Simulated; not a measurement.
# The 1T-ZrS2 bilayer (AA) between two gates, part 2 of 2

Wanted: Fermi level and gate voltage of the 1T-ZrS2 bilayer (AA) as it is charged.

Plane-wave DFT, PBE-D3(BJ), built-in PAW.

So far. Step 9 (Gated layer, added electrons -3×10¹³ per cm²): Against the uncharged case this takes -1.68 V.

## (10) Gated layer, added electrons -6×10¹³ per cm²

input.yaml

```yaml
crystal:
  lattice:
    - [3.6408520221, 0.0, 0.0]
    - [-1.8204260111, 3.1530703426, 0.0]
    - [0.0, 0.0, 47.968657843]
  atoms:
    - { symbol: S, position: [0.6666666667, 0.3333333333, 0.4096424808] }
    - { symbol: Zr, position: [0.0, 0.0, 0.4401171303] }
    - { symbol: S, position: [0.3333333333, 0.6666666667, 0.4705352223] }
    - { symbol: S, position: [0.6666666667, 0.3333333333, 0.5294647777] }
    - { symbol: Zr, position: [0.0, 0.0, 0.5598828697] }
    - { symbol: S, position: [0.3333333333, 0.6666666667, 0.5903575192] }
  periodic: [true, true, false]
  symmetry: { detect: true }
total_charge: 0.06888
kpoints:
  mp_grid: { grid: [48, 48, 1] }
  band_path:
    path: [[0, 0, 0], [0.5, 0, 0], [0.33333333, 0.33333333, 0], [0, 0, 0]]
    npoints: 16
hamiltonian:
  xc: pbe
  dispersion: d3bj
scf:
  occupations: { method: fermi_dirac, width: 0.02585 }
  convergence: { dr2_threshold: 1.0e-10 }
output:
  forces: true
  eigenvalues: true
  dos: { projected: true, e_range: [-3, 3], de: 0.01 }
  write_potential: true
  write_density: true
  volumetric_format: npy
  elf: true
external_charges:
  - { charge: 0, barrier: 10, axis: 3, height: 31.819, sigma: 0.25 }
  - { charge: -0.03444, axis: 3, height: 33.319, sigma: 0.5 }
  - { charge: 0, barrier: 10, axis: 3, height: 16.15, sigma: 0.25 }
  - { charge: -0.03444, axis: 3, height: 14.65, sigma: 0.5 }
```

Run with:

```bash
> dft run input.yaml --threads 4 --pin off --max-ram 16384MiB --backend cpu --events-out ev --progress --plain --runs-dir out
```

Run time: 3 min. Hardware: 4 threads of Arm Neoverse V1, shared host; peak memory 2.7 GiB.

The density of states has structure finer than the step of the table below, so its rows give means over 0.1 eV, whole bins alone (the curve runs from -3 to 1.99 eV). Peaks (eV: height): -2.76: 17.8, -2.38: 17.4, -2.34: 19.8, -2.25: 12.0, -2.14: 10.2, -2.02: 9.71, -1.96: 13.4.

Table of density of states by energy, zero at the Fermi level; means over each step:

```csv
energy (eV),density of states (states/eV a cell)
-2.9,4.10
-2.8,8.38
-2.7,5.04
-2.6,4.19
-2.5,6.62
-2.4,13.8
-2.3,11.4
-2.2,9.72
-2.1,7.90
-2.0,9.37
-1.9,10.1
-1.8,5.59
-1.7,5.41
-1.6,2.74
-1.5,2.78
-1.4,4.25
-1.3,6.42
-1.2,6.29
-1.1,5.93
-1.0,7.19
-0.9,6.40
-0.8,7.47
-0.7,4.94
-0.6,4.18
-0.5,5.16
-0.4,2.41
-0.3,2.10
-0.2,2.16
-0.1,3.63
0.0,1.32
0.1,0.168
0.2,0
0.3,0
0.4,0
0.5,0
0.6,0
0.7,0
0.8,0
0.9,0
1.0,0
1.1,0.121
1.2,1.30
1.3,2.35
1.4,2.58
1.5,2.79
1.6,3.02
1.7,3.36
1.8,5.24
1.9,5.15
```

Against the uncharged case this takes -2.82 V.

## (11) Gated layer, added electrons -10×10¹³ per cm²

input.yaml, as its differences from that of step 10:

```diff
@@ -14,3 +14,3 @@
   symmetry: { detect: true }
-total_charge: 0.06888
+total_charge: 0.114798
 kpoints:
@@ -36,4 +36,4 @@
   - { charge: 0, barrier: 10, axis: 3, height: 31.819, sigma: 0.25 }
-  - { charge: -0.03444, axis: 3, height: 33.319, sigma: 0.5 }
+  - { charge: -0.057399, axis: 3, height: 33.319, sigma: 0.5 }
   - { charge: 0, barrier: 10, axis: 3, height: 16.15, sigma: 0.25 }
-  - { charge: -0.03444, axis: 3, height: 14.65, sigma: 0.5 }
+  - { charge: -0.057399, axis: 3, height: 14.65, sigma: 0.5 }
```

Run time: 3.2 min. Hardware: 4 threads; peak memory 2.7 GiB; 13 min of CPU time.

Against the uncharged case this takes -4.32 V.

## (12) The series together

This step: plane-wave DFT, PBE-D3(BJ), built-in PAW; charging by gates.

The potential behind each gate is read from every run and counted from the uncharged case.

Voltage on the gate against the layer's Fermi level, from the uncharged case, mean of the two gates. Gate voltage against added electrons:

```csv
added electrons (10¹³ per cm²),gate voltage (V)
-10.00,-4.32
-6.00,-2.82
-3.00,-1.68
-1.00,-0.884
0.00,0
1.00,0.869
3.00,1.64
6.00,2.77
10.00,4.25
```

Charge step over voltage step between neighbouring densities. Table of total capacitance by added electrons:

```csv
added electrons (10¹³ per cm²),total capacitance (µF/cm²)
-8.00,4.27
-4.50,4.22
-2.00,4.04
-0.50,1.81
0.50,1.84
2.00,4.16
4.50,4.26
8.00,4.33
```

By hand: 10¹³ electrons per cm² are 0.001 e/Å², which by Gauss's law end a field of 0.181 V/Å. At 10×10¹³ holes per cm², shared by two gates, the field towards a gate is 0.905 V/Å, which over the 5 Å from the outer atoms would drop 4.52 V; the run needs 4.32 V.

## (13) A changed input: basis.ecutrho_ratio = 9

This step: plane-wave DFT, PBE-D3(BJ), built-in PAW.

A run with a changed input: it repeats the earlier run at 1 × 10¹³ added electrons per cm² with basis.ecutrho_ratio to 9.

input.yaml, the sections that differ from step 11:

```yaml
total_charge: -0.01148
output:
  forces: true
  eigenvalues: true
  write_potential: true
  write_density: true
  volumetric_format: npy
external_charges:
  - { charge: 0, barrier: 10, axis: 3, height: 31.819, sigma: 0.25 }
  - { charge: 0.00574, axis: 3, height: 33.319, sigma: 0.5 }
  - { charge: 0, barrier: 10, axis: 3, height: 16.15, sigma: 0.25 }
  - { charge: 0.00574, axis: 3, height: 14.65, sigma: 0.5 }
basis:
  ecutrho_ratio: 9
# crystal, kpoints, hamiltonian, scf: as in step 11
```

Wall time 3.2 min (4 threads); peak memory 3.2 GiB.

This step gave:

```
energy at zero smearing                                                             : -11987.0855 eV
potential beyond the upper barrier and gate, less the barrier, from the Fermi level : 5.005 eV
```

The electronic bands at the labelled points (eV, zero at the Fermi level):

```csv
point,band 21,band 22,band 23,band 24,band 25,band 26,band 27,band 28
Γ,-1.09,-1.09,-0.99,-0.99,0.65,0.65,0.68,0.68
halfway,-1.96,-1.82,-1.70,-1.34,0.43,0.48,1.83,1.87
M,-2.53,-2.05,-1.91,-1.87,0.02,0.12,2.44,2.45
halfway,-2.98,-2.72,-2.39,-2.13,0.72,0.87,2.34,2.35
K,-2.81,-2.79,-2.79,-2.45,1.41,1.47,2.04,2.04
halfway,-2.59,-2.56,-1.61,-1.51,1.00,1.11,1.28,1.45
Γ,-1.09,-1.09,-0.99,-0.99,0.65,0.65,0.68,0.68
```

```csv
quantity,this run,earlier run,difference
"potential beyond the upper barrier and gate, less the barrier, from the Fermi level (eV)",5.005,5.005,0
```

Nothing in the table moves by 0.01 in its unit.

## (14) Varying the input

An input spoilt on purpose, to show how the run answers: it repeats the earlier run at 1 × 10¹³ added electrons per cm² with scf.occupations from method: fermi_dirac, width: 0.02585 removed, and scf.max_iter set to 75.

input.yaml, as its differences from that of step 13:

```diff
@@ -24,4 +24,4 @@
 scf:
-  occupations: { method: fermi_dirac, width: 0.02585 }
   convergence: { dr2_threshold: 1.0e-10 }
+  max_iter: 75
 output:
@@ -37,3 +37 @@
   - { charge: 0.00574, axis: 3, height: 14.65, sigma: 0.5 }
-basis:
-  ecutrho_ratio: 9
```

It took 0.02 s on 4 threads; peak memory 0.023 GiB.

The input was rejected at the start.

The program's message: “Error: YAML parse error: `scf.occupations.method` is required: fixed only where the cell keeps a band gap throughout the run, explicit beside scf.occupations.values (under evaluate: without them), els …”

The fault put into the input: no occupation method.

## (15) Summary of results

| Property | Result |
| --- | --- |
| gap with uncharged gates | 1.01 eV |
| gate voltage at 10×10¹³ holes per cm² | -4.32 V |
| gate voltage at 10×10¹³ electrons per cm² | +4.25 V |
| total capacitance near 8×10¹³ holes per cm² | 4.27 µF/cm² |

What this shows: Putting 10×10¹³ holes per cm² on the layer takes -4.32 V on the gates; how far the Fermi level moves against the bands is taken for single layers without spin and with an even electron count alone. Between the first holes and the first electrons the voltage runs over 1.75 V: the drop across the plates for that charge, plus the way of the Fermi level through the region of the 1.01 eV gap. The zero of the voltage lies where the smearing puts the uncharged Fermi level. Plates 5 Å apart on both sides would give 3.54 µF/cm² in vacuum; the computed total runs from 1.8 to 4.33 µF/cm². A value over that of the plates means that the screening charge has its centre outside the outer atoms; a low density of states works the other way. Few carriers sample few k-points, so the slopes at the lowest densities depend on the mesh and on the temperature. The gates are charged sheets behind model barriers, not atoms. Spin-orbit coupling is left out.

[Logs are printed without paths, hosts, clocks, repeated set-up lines and the standing remarks that a program may print on its own settings, such as how far it seeks lower states.]

[Hosts, paths, dates, database ids (printed as entryN), source tags and the programs' standing remarks are cut or masked in the printed files.]

[Maps of the electrostatic potential energy from the program leave out the sawtooth potential of an applied field or a dipole correction, so their vacuum need not be flat; planar profiles and work functions include it.]

[The density of states shown here was stored with 400 of the rows of the run's finer table, so its peaks can read low, often by over a quarter, or be missed, and its means over a window can be off by a tenth or more.]
